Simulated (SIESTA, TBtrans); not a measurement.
# 3 layers of Ni in Cu(111), on the host's in-plane sites (relaxed at zero bias, lead layers held): electron transport, part 2 of 3

Aim: how much does the transmission of 3 layers of Ni in Cu(111), on the host's in-plane sites (relaxed at zero bias, lead layers held) hang on the level of theory, and what does each level cost? The current runs along the third cell vector; the first and last atoms are layers of the leads.

SIESTA 5.4.2 and TBtrans 5.4.2; PBE, numerical atomic orbitals (DZP), PseudoDojo norm-conserving files converted to PSML; other levels are named step by step (the session's first sound run).

So far. Step 2 (Relaxing the channel): The path lists 11 of the run's 12 geometries; the energy of the last one is missing from the table. From the first geometry to the last the energy changes by -0.0729 eV. Step 3 (Bulk run of the lead): SIESTA lists orbital radii in bohr. The longest on the lead's atoms, 6.29 bohr, is 3.33 Å, so two such orbitals overlap up to 6.66 Å; the nearest atoms of layers two apart are 8.54 Å apart.

In doubt: a PseudoDojo file used here is known to give poor structures and forces, which bears on pressures, cells, forces and phonons.

## (4) The junction at zero bias, case PBE, DZP, periodic

This step: PBE, numerical atomic orbitals (DZP), PseudoDojo norm-conserving files converted to PSML; periodic run of the junction (SIESTA 5.4.2).

System of this step: 3 layers of Ni in Cu(111), on the host's in-plane sites as built, then relaxed. The cell holds 15 atoms: 12 Cu and 3 Ni. Its edges and angles: a = 2.574 Å, b = 2.574 Å, c = 30.920 Å, α = 90.0°, β = 90.0°, γ = 60.0°. Regions: left electrode layer, 3 atoms (3 Cu); scattering region, 9 atoms (6 Cu and 3 Ni); right electrode layer, 3 atoms (3 Cu). The structure's axis is c.

The junction runs as a periodic cell, and its Hamiltonian is saved for the transmission.

Contents of DEV.fdf:

```
SystemLabel DEV
NumberOfAtoms 15
NumberOfSpecies 2
%block ChemicalSpeciesLabel
  1 29 Cu
  2 28 Ni
%endblock ChemicalSpeciesLabel
LatticeConstant 1.0 Ang
%block LatticeVectors
  2.573869 0.000000 0.000000
  1.286934 2.229036 0.000000
  0.000000 0.000000 30.920117
%endblock LatticeVectors
AtomicCoordinatesFormat Ang
%block AtomicCoordinatesAndAtomicSpecies
  0.000000 0.000000 1.050777 1
  1.286934 0.743012 3.152332 1
  2.573869 1.486024 5.253887 1
  0.000467 0.000270 7.282738 1
  1.288702 0.744031 9.322696 1
  2.572558 1.485267 11.394765 1
  -0.000481 -0.000278 13.465098 2
  1.286956 0.743024 15.457009 2
  2.573732 1.485944 17.447821 2
  -0.001113 -0.000635 19.512305 1
  1.287886 0.743561 21.586924 1
  2.572980 1.485511 23.632758 1
  0.000000 0.000000 25.666229 1
  1.286934 0.743012 27.767784 1
  2.573869 1.486024 29.869339 1
%endblock AtomicCoordinatesAndAtomicSpecies
%block DM.InitSpin
  7 0.70
  8 0.70
  9 0.70
%endblock DM.InitSpin
XC.Functional GGA
XC.Authors PBE
PAO.BasisSize DZP
PAO.EnergyShift 0.01 Ry
PAO.SplitNorm 0.15
Mesh.Cutoff 300 Ry
ElectronicTemperature 300 K
Spin polarized
MaxSCFIterations 200
SCF.MustConverge true
SCF.DM.Tolerance 0.0001
SCF.H.Tolerance 0.001 eV
SCF.Mixer.Method Pulay
SCF.Mixer.Weight 0.05
SCF.Mixer.History 10
WriteMullikenPop 1
%block kgrid.MonkhorstPack
  10 0 0 0.0
  0 10 0 0.0
  0 0 2 0.0
%endblock kgrid.MonkhorstPack
%block TS.Elecs
  Left
  Right
%endblock TS.Elecs
%block TS.Elec.Left
  HS ELEC.TSHS
  DM-init bulk
  chemical-potential Left
  semi-inf-direction -A3
  electrode-position 1
  bulk true
  Eta 0.0001 eV
  Out-of-core true
  tbt.Out-of-core false
%endblock TS.Elec.Left
%block TS.Elec.Right
  HS ELEC.TSHS
  DM-init bulk
  chemical-potential Right
  semi-inf-direction +A3
  electrode-position end -1
  bulk true
  Eta 0.0001 eV
  Out-of-core true
  tbt.Out-of-core false
%endblock TS.Elec.Right
%block TS.ChemPots
  Left
  Right
%endblock TS.ChemPots
%block TS.ChemPot.Left
  mu V/2
  contour.eq
    begin
      C-Left
      T-Left
    end
%endblock TS.ChemPot.Left
%block TS.Contour.C-Left
  part circle
  from -130.0 eV + V/2 to -10 kT + V/2
  points 40
  method g-legendre
%endblock TS.Contour.C-Left
%block TS.Contour.T-Left
  part tail
  from prev to inf
  points 10
  method g-fermi
%endblock TS.Contour.T-Left
%block TS.ChemPot.Right
  mu -V/2
  contour.eq
    begin
      C-Right
      T-Right
    end
%endblock TS.ChemPot.Right
%block TS.Contour.C-Right
  part circle
  from -130.0 eV - V/2 to -10 kT - V/2
  points 40
  method g-legendre
%endblock TS.Contour.C-Right
%block TS.Contour.T-Right
  part tail
  from prev to inf
  points 10
  method g-fermi
%endblock TS.Contour.T-Right
TS.Elecs.Neglect.Principal true
TS.Contours.Eq.Pole 2.5 eV
%block TS.Contours.nEq
  neq
%endblock TS.Contours.nEq
%block TS.Contour.nEq.neq
  part line
  from -|V|/2 - 5 kT to |V|/2 + 5 kT
  delta 0.02 eV
  method mid-rule
%endblock TS.Contour.nEq.neq
Diag.ParallelOverK true
SaveElectrostaticPotential true
DM.UseSaveDM true
SolutionMethod diagon
TS.HS.Save true
```

Launch:

```bash
$ OMP_NUM_THREADS=1 mpirun -n 4 siesta DEV.fdf > periodic.scf0.out
```

The program printed:

```text
[set-up: chosen lines alone; mixer, timer, moment and ruler lines and repeats of a warning are left out throughout]
                           *  WELCOME TO SIESTA  *
reinit: Reading from file DEV.fdf
reinit: System Label: DEV
Semicore shell(s) with  8 electrons included in the valence for Cu
Semicore shell(s) with  8 electrons included in the valence for Ni
# WARNING: This information might be incomplete!
siesta: System type = bulk
initatomlists: Number of atoms, orbitals, and projectors:     15   285   270
redata: Spin configuration                          = collinear
redata: Mesh Cutoff                                 =   300.0000 Ry
redata: Max. number of SCF Iter                     =      200
Total number of electrons:   282.000000
siesta: k-grid: Number of k-points = 116
Attempting to read DM from file... Failed...
InitMesh: MESH = 24 x 24 x 324 = 186624
InitMesh: Mesh cutoff (required, used) =   300.000   303.466 Ry
[...]
iscf     Eharris(eV)        E_KS(eV)     FreeEng(eV)     dDmax    Ef(eV) dHmax(eV)
   scf:    1   -70137.689609   -73787.794579   -73787.864802  1.069554  3.307371453.444193
   scf:    2   239972.560439    22044.400049    22044.376842 11.564702  9.954692**********
   scf:    3   -83174.718335   -74958.317314   -74958.346834 11.772487  2.378476279.726225
   scf:    4   -74445.993197   -75309.452235   -75309.487617  0.622087  1.635950127.364865
   scf:    5   -75322.032321   -75363.510181   -75363.543220  0.077864  1.529038114.183261
   scf:    6   -73391.674148   -74975.765193   -74975.794944  0.432414  1.002469280.363489
   scf:    7   -75648.188339   -75367.377559   -75367.406950  0.118093  0.700056165.105996
   scf:    8   -73443.521820   -74585.948926   -74585.977421  0.257114  0.035583371.071367
   scf:    9   -75413.691135   -75038.667203   -75038.696595  0.120551 -0.351847275.886033
   scf:   10   -74116.981598   -74608.474430   -74608.502163  0.085550 -0.055236369.390750
   scf:   11   -75764.562115   -75279.733846   -75279.752417  0.125535 -0.642172211.505640
   scf:   12   -75694.797288   -75553.537702   -75553.558730  0.114725 -1.161971 74.842178
   scf:   13   -75568.853992   -75561.414335   -75561.435507  0.008476 -1.183301 66.804765
   scf:   14   -75603.922195   -75589.442686   -75589.462306  0.038054 -1.358482 23.775056
   scf:   15   -75594.143876   -75593.354329   -75593.372864  0.020796 -1.383183  2.730643
   scf:   16   -75593.213614   -75593.376122   -75593.394839  0.003506 -1.418223  2.333964
   scf:   17   -75593.095221   -75593.257732   -75593.276556  0.002753 -1.426299  4.678922
   scf:   18   -75593.206662   -75593.393527   -75593.412355  0.006439 -1.417184  2.168049
   scf:   19   -75593.407586   -75593.424320   -75593.443270  0.006804 -1.442746  0.548688
   scf:   20   -75593.422275   -75593.426794   -75593.445707  0.003065 -1.451865  0.567073
   scf:   21   -75593.431342   -75593.429864   -75593.448721  0.003278 -1.463350  0.111703
   scf:   22   -75593.431639   -75593.430841   -75593.449597  0.004108 -1.480205  0.066644
   scf:   23   -75593.432000   -75593.431497   -75593.450177  0.001643 -1.486247  0.130617
   scf:   24   -75593.432069   -75593.431887   -75593.450451  0.001319 -1.494172  0.187805
   scf:   25   -75593.432365   -75593.432215   -75593.450735  0.000509 -1.495871  0.077990
   scf:   26   -75593.432586   -75593.432414   -75593.450862  0.000792 -1.497684  0.045483
   scf:   27   -75593.432590   -75593.432504   -75593.450906  0.000329 -1.498656  0.046904
   scf:   28   -75593.432703   -75593.432605   -75593.450950  0.000429 -1.499267  0.038496
   scf:   29   -75593.432709   -75593.432658   -75593.450971  0.000252 -1.499397  0.031219
   scf:   30   -75593.432929   -75593.432795   -75593.451017  0.000734 -1.499935  0.025460
   scf:   31   -75593.432894   -75593.432844   -75593.451032  0.000226 -1.500571  0.022279
   scf:   32   -75593.432882   -75593.432863   -75593.451038  0.000077 -1.500798  0.024310
   scf:   33   -75593.432948   -75593.432905   -75593.451052  0.000190 -1.501031  0.012794
   scf:   34   -75593.432975   -75593.432940   -75593.451064  0.000224 -1.501133  0.008773
   scf:   35   -75593.432986   -75593.432962   -75593.451070  0.000170 -1.501288  0.005162
   scf:   36   -75593.432980   -75593.432971   -75593.451071  0.000057 -1.501364  0.003479
   scf:   37   -75593.432977   -75593.432974   -75593.451072  0.000040 -1.501405  0.003106
   scf:   38   -75593.433001   -75593.432987   -75593.451073  0.000115 -1.501483  0.002772
   scf:   39   -75593.432984   -75593.432986   -75593.451073  0.000029 -1.501417  0.001006
   scf:   40   -75593.432990   -75593.432988   -75593.451073  0.000035 -1.501372  0.001238
   scf:   41   -75593.432985   -75593.432986   -75593.451074  0.000011 -1.501304  0.001186
   scf:   42   -75593.432989   -75593.432988   -75593.451074  0.000026 -1.501327  0.001037
   scf:   43   -75593.432992   -75593.432990   -75593.451074  0.000071 -1.501349  0.001125
   scf:   44   -75593.432985   -75593.432987   -75593.451074  0.000014 -1.501365  0.000698
SCF Convergence by DM+H criterion
max |DM_out - DM_in|         :     0.0000141570
max |H_out - H_in|      (eV) :     0.0006984531
SCF cycle converged after 44 iterations
[...]
siesta: E_KS(eV) =           -75593.4330
[...]
Max    0.185606    constrained
[...]
siesta: Final energy (eV):
siesta:  Band Struct. =  -10399.557135
siesta:       Kinetic =   34851.329516
siesta:       Hartree =   22475.616921
siesta:         Edftu =       0.000000
siesta:       Eso     =       0.000000
siesta:    Ext. field =       0.000000
siesta:         Exch. =   -8887.435004
siesta:         Corr. =    -473.606155
siesta:     Bulk bias =       0.000000
siesta:   Exch.-corr. =   -9361.041159
siesta:  Ion-electron =  -80518.557374
siesta:       Ion-ion =  -43040.780890
siesta:       Ekinion =       0.000000
siesta: D3 dispersion =       0.000000
siesta:         Total =  -75593.432987
siesta:         Fermi =      -1.501365
siesta: Atomic forces (eV/Ang):
siesta:      1    0.000015    0.000009   -0.029087
siesta:      2   -0.000023   -0.000014   -0.000723
siesta:      3    0.000131    0.000077   -0.185606
siesta:      4    0.000126    0.000071    0.028555
siesta:      5   -0.001356   -0.000780    0.076068
siesta:      6    0.002045    0.001180    0.028228
siesta:      7    0.000121    0.000071    0.078780
siesta:      8   -0.000895   -0.000517   -0.008713
siesta:      9   -0.000736   -0.000414   -0.104786
siesta:     10    0.001729    0.000974    0.002366
siesta:     11   -0.000920   -0.000527   -0.066403
siesta:     12    0.001270    0.000733   -0.031516
siesta:     13   -0.000431   -0.000249    0.170692
siesta:     14    0.000043    0.000024    0.000168
siesta:     15    0.000013    0.000012    0.029308
siesta: ----------------------------------------
siesta:    Tot    0.001133    0.000649   -0.012669
[...]
WARNING: BASIS_ENTHALPY and BASIS_HARRIS_ENTHALPY files are deprecated. They will be removed in future releases.
[...]
Mulliken Atomic Populations:
Atom #   charge [q] valence [e]      Sz [e]  Species
     1     0.000275   18.999725   -0.003803  Cu
     2     0.003034   18.996966   -0.005724  Cu
     3    -0.000352   19.000352   -0.009210  Cu
     4    -0.004338   19.004338   -0.001213  Cu
     5     0.002155   18.997845   -0.000577  Cu
     6    -0.108976   19.108976   -0.032566  Cu
     7     0.111425   17.888575    0.554781  Ni
     8    -0.006295   18.006295    0.699832  Ni
     9     0.111823   17.888177    0.553135  Ni
    10    -0.110054   19.110054   -0.032420  Cu
    11     0.002744   18.997256   -0.000559  Cu
    12    -0.004154   19.004154   -0.001052  Cu
    13    -0.000409   19.000409   -0.009209  Cu
    14     0.002858   18.997142   -0.005833  Cu
    15     0.000263   18.999737   -0.003849  Cu
-------------------------------------------
 Total    -0.000000                1.701733
[...]
Job completed
Job completed
```

It took 2.8 min on 4 MPI ranks of AMD EPYC 7R13 (Zen 3), shared host; peak memory 0.92 GiB.

This step gave:

```
free energy  : -75593.4511 eV
Fermi energy : -1.501 eV
orbitals     : 285
```

Mulliken moment by atom:

```csv
atom,Mulliken moment (μB)
Cu1,-0.004
Cu2,-0.005
Cu3,-0.009
Cu4,-0.001
Cu5,0.000
Cu6,-0.033
Ni7,0.555
Ni8,0.700
Ni9,0.553
Cu10,-0.032
Cu11,-0.001
Cu12,-0.001
Cu13,-0.009
Cu14,-0.005
Cu15,-0.004
```

This run is periodic; the leads' self-energies come in only at the next step.

## (5) T(E) at 0 V, case PBE, DZP, periodic

This step: PBE, numerical atomic orbitals (DZP), PseudoDojo norm-conserving files converted to PSML; Hamiltonian of the periodic cell between leads' self-energies (TBtrans 5.4.2).

With the Hamiltonian fixed, the transmission follows on an energy grid along the real axis; no further self-consistency is needed.

Contents of TBT.fdf:

```
TS.Voltage 0 eV
TBT.HS DEV.TSHS
%block TBT.k
  20 0 0 0.0
  0 20 0 0.0
  0 0 1 0.0
%endblock TBT.k
%block TBT.Contour.line
  from -1.02 eV to 1.02 eV
  delta 0.04 eV
  method mid-rule
%endblock TBT.Contour.line
TBT.T.Bulk true
TBT.DOS.Gf true
TBT.T.Eig 0
TBT.Elecs.Eta 0.0001 eV
%include DEV.fdf
```

Launch:

```bash
$ OMP_NUM_THREADS=1 mpirun -n 4 tbtrans TBT.fdf > periodic.tbt0.out
```

The program printed:

```text
[set-up: chosen lines alone; mixer, timer, moment and ruler lines and repeats of a warning are left out throughout]
                           *  WELCOME TO TBtrans  *
reinit: Reading from file TBT.fdf
reinit: System Label: DEV
tbt: Number of transport k-points = 202
tbt: Electronic temperature (reference)             =  300.0000 K
tbt: No applied bias
tbt:           >> Electrodes <<
tbt: >> Left
tbt:   Chemical shift                               =    0.000000 eV
tbt:   Electronic temperature                       =  300.000000 K
tbt:   Electrode self-energy imaginary Eta          =  0.1000E-03 eV
tbt: >> Right
tbt:   Chemical shift                               =    0.000000 eV
tbt:   Electronic temperature                       =  300.000000 K
tbt:   Electrode self-energy imaginary Eta          =  0.1000E-03 eV
ts:              >> TBtrans contour <<
 Left principal cell is perfect!
 Right principal cell is perfect!
Region (9): [A]-device
  [ 4 -- 12 ]
  [ 1 -- 3 ]
  [ 4 -- 6 ]
  [ 13 -- 15 ]
  [ 10 -- 12 ]
Region (4): [TRI] device region
tbt: [memory] sum of electrode and sparse: 4.872 MB
tbt: Estimated file size of DEV.TBT_UP.nc: 11.329 MB
[...]
Currents (ensure entire Fermi function window):
Left -> Right, V [V] / I [A]:  0.00000     V /  0.00000     A
Left -> Right, V [V] / P [W]:  0.00000     V /  0.00000     W
[...]
tbt: Estimated file size of DEV.TBT_DN.nc: 11.329 MB
[...]
Currents (ensure entire Fermi function window):
Left -> Right, V [V] / I [A]:  0.00000     V /  0.00000     A
Left -> Right, V [V] / P [W]:  0.00000     V /  0.00000     W
```

It took 84 s on 4 MPI ranks; peak memory 0.28 GiB.

Numbers from this step:

```
transmission of spin up   : 0.6321
transmission of spin down : 0.5505
open channels, spin up    : 0.8022
open channels, spin down  : 0.8022
conductance               : 0.5906 G₀
conductance per area      : 7.98e14 S/m²
```

Each spin. Transmission against energy, zero at the Fermi level:

```csv
energy (eV),up,down
-1.000,0.426,0.265
-0.960,0.444,0.257
-0.880,0.572,0.309
-0.840,0.591,0.315
-0.800,0.579,0.296
-0.760,0.598,0.357
-0.720,0.555,0.373
-0.680,0.600,0.413
-0.640,0.530,0.482
-0.560,0.534,0.460
-0.520,0.560,0.438
-0.440,0.585,0.433
-0.400,0.585,0.465
-0.360,0.575,0.501
-0.280,0.610,0.568
-0.240,0.618,0.608
-0.200,0.624,0.570
-0.120,0.634,0.628
-0.080,0.634,0.642
-0.040,0.629,0.591
0.000,0.632,0.551
0.040,0.635,0.480
0.080,0.645,0.489
0.120,0.662,0.528
0.200,0.685,0.539
0.240,0.690,0.518
0.280,0.694,0.517
0.360,0.698,0.567
0.400,0.699,0.587
0.440,0.701,0.600
0.520,0.703,0.616
0.560,0.704,0.622
0.640,0.693,0.600
0.680,0.701,0.603
0.720,0.712,0.613
0.800,0.735,0.651
0.840,0.743,0.660
0.880,0.747,0.668
0.960,0.744,0.666
1.000,0.746,0.668
```

At the mean Fermi level; k in fractions of b1, b2. Transmission by k, spin up, the first 40 of 202 rows:

```csv
k1,k2,weight,t
-0.45,-1.98e-17,0.005,0.7703
-0.4,3.68e-18,0.005,0.9996
-0.35,-1.00e-17,0.005,0.9935
-0.3,-6.07e-18,0.005,0.9919
-0.25,-3.05e-18,0.005,0.985
-0.2,1.84e-18,0.005,0.9904
-0.15,-3.04e-18,0.005,0.9801
-0.1,9.21e-19,0.005,0.8727
-0.05,4.61e-19,0.005,7.50e-9
0,0,0.0025,2.25e-11
0.5,6.10e-18,0.0025,0.993
-0.45,0.05,0.005,0.9088
-0.4,0.05,0.005,0.9997
-0.35,0.05,0.005,0.9991
-0.3,0.05,0.005,0.9924
-0.25,0.05,0.005,0.989
-0.2,0.05,0.005,0.9797
-0.15,0.05,0.005,0.9982
-0.1,0.05,0.005,0.9552
-0.05,0.05,0.005,8.80e-8
0,0.05,0.005,7.50e-9
0.05,0.05,0.005,7.46e-9
0.1,0.05,0.005,8.79e-8
0.15,0.05,0.005,0.9554
0.2,0.05,0.005,0.9982
0.25,0.05,0.005,0.9798
0.3,0.05,0.005,0.989
0.35,0.05,0.005,0.9924
0.4,0.05,0.005,0.9991
0.45,0.05,0.005,0.9995
0.5,0.05,0.005,0.9086
-0.45,0.1,0.005,0.1039
-0.4,0.1,0.005,0.2674
-0.35,0.1,0.005,0.8892
-0.3,0.1,0.005,0.9996
-0.25,0.1,0.005,0.9912
-0.2,0.1,0.005,0.9844
-0.15,0.1,0.005,0.9737
-0.1,0.1,0.005,0.9993
-0.05,0.1,0.005,0.9552
```

Mulliken DOS an atom, spin up over height of the atomic layer and energy from the Fermi level.

Ten even steps from '0' (0.11 states/eV) to '9' (2.03 states/eV), each cell a mean:
```
000000000
000000000
000000000
000000000
000000000
000000000
000000000
000000000
000000000
000000000
000000000
000000000
000000000
000000000
000111000
000101000
000101000
000434000
000898000
000555000
000545000
000424000
```
Columns: height of the atomic layer (Å) from 7.28 to 23.6; rows upwards: energy from the Fermi level (eV) from -1 to 1.

At the mean Fermi level; k in fractions of b1, b2. Transmission by k, spin down, the first 40 of 202 rows:

```csv
k1,k2,weight,t
-0.45,-1.98e-17,0.005,0.3732
-0.4,3.68e-18,0.005,0.9235
-0.35,-1.00e-17,0.005,0.8972
-0.3,-6.07e-18,0.005,0.9297
-0.25,-3.05e-18,0.005,0.8915
-0.2,1.84e-18,0.005,0.7937
-0.15,-3.04e-18,0.005,0.7894
-0.1,9.21e-19,0.005,0.8603
-0.05,4.61e-19,0.005,2.28e-11
0,0,0.0025,1.59e-11
0.5,6.10e-18,0.0025,0.6897
-0.45,0.05,0.005,0.003128
-0.4,0.05,0.005,0.9959
-0.35,0.05,0.005,0.8755
-0.3,0.05,0.005,0.9016
-0.25,0.05,0.005,0.929
-0.2,0.05,0.005,0.9138
-0.15,0.05,0.005,0.9557
-0.1,0.05,0.005,0.8952
-0.05,0.05,0.005,8.50e-8
0,0.05,0.005,2.28e-11
0.05,0.05,0.005,2.29e-11
0.1,0.05,0.005,8.66e-8
0.15,0.05,0.005,0.8987
0.2,0.05,0.005,0.9549
0.25,0.05,0.005,0.9136
0.3,0.05,0.005,0.9289
0.35,0.05,0.005,0.8977
0.4,0.05,0.005,0.8139
0.45,0.05,0.005,0.9946
0.5,0.05,0.005,0.003485
-0.45,0.1,0.005,0.344
-0.4,0.1,0.005,0.03998
-0.35,0.1,0.005,0.6901
-0.3,0.1,0.005,0.6988
-0.25,0.1,0.005,0.9843
-0.2,0.1,0.005,0.9939
-0.15,0.1,0.005,0.5061
-0.1,0.1,0.005,0.02478
-0.05,0.1,0.005,0.8951
```

Mulliken DOS an atom, spin down over height of the atomic layer and energy from the Fermi level.

Ten even steps from '_' (0.1 states/eV) to '@' (24.6 states/eV), each cell a mean:
```
__________________
__________________
__________________
__________________
__________________
__________________
__________________
__________________
__________________
__________________
__________________
__________________
__________________
__________________
__________________
__________________
__________________
______@@@@@@______
______==--==______
__________________
__________________
__________________
```
Columns: height of the atomic layer (Å) from 7.28 to 23.6; rows upwards: energy from the Fermi level (eV) from -1 to 1.

Each spin. Open channels of the lead, up = down against energy, zero at the Fermi level:

```csv
energy (eV),"open channels of the lead, up = down"
-1.000,0.617
-0.960,0.652
-0.880,0.682
-0.840,0.682
-0.800,0.682
-0.720,0.712
-0.680,0.712
-0.640,0.712
-0.560,0.712
-0.520,0.697
-0.440,0.727
-0.400,0.727
-0.360,0.727
-0.280,0.787
-0.240,0.802
-0.200,0.802
-0.120,0.802
-0.080,0.802
-0.040,0.802
0.000,0.802
0.040,0.802
0.080,0.802
0.120,0.802
0.200,0.787
0.240,0.787
0.280,0.787
0.360,0.787
0.400,0.787
0.440,0.817
0.520,0.817
0.560,0.817
0.640,0.847
0.680,0.847
0.720,0.847
0.800,0.847
0.840,0.847
0.880,0.847
0.960,0.832
1.000,0.832
```

The conductance is 0.591 G0. By hand: With G0 = 2e²/h = 77.48 µS, G = 0.591 × 77.48 µS = 45.8 µS, a resistance of 21.9 kΩ a cell. Per area that is a resistance of 0.00125 Ω µm².

(Continued in part 3 of 3.)

[Logs are printed without paths, hosts, clocks, repeated set-up lines and the standing remarks that a program may print on its own settings, such as how far it seeks lower states.]

[Hosts, paths, dates, database ids (printed as entryN), source tags and the programs' standing remarks are cut or masked in the printed files.]

[The hand estimate by Mott's formula is printed only where it lies within 25 % of the full integral.]
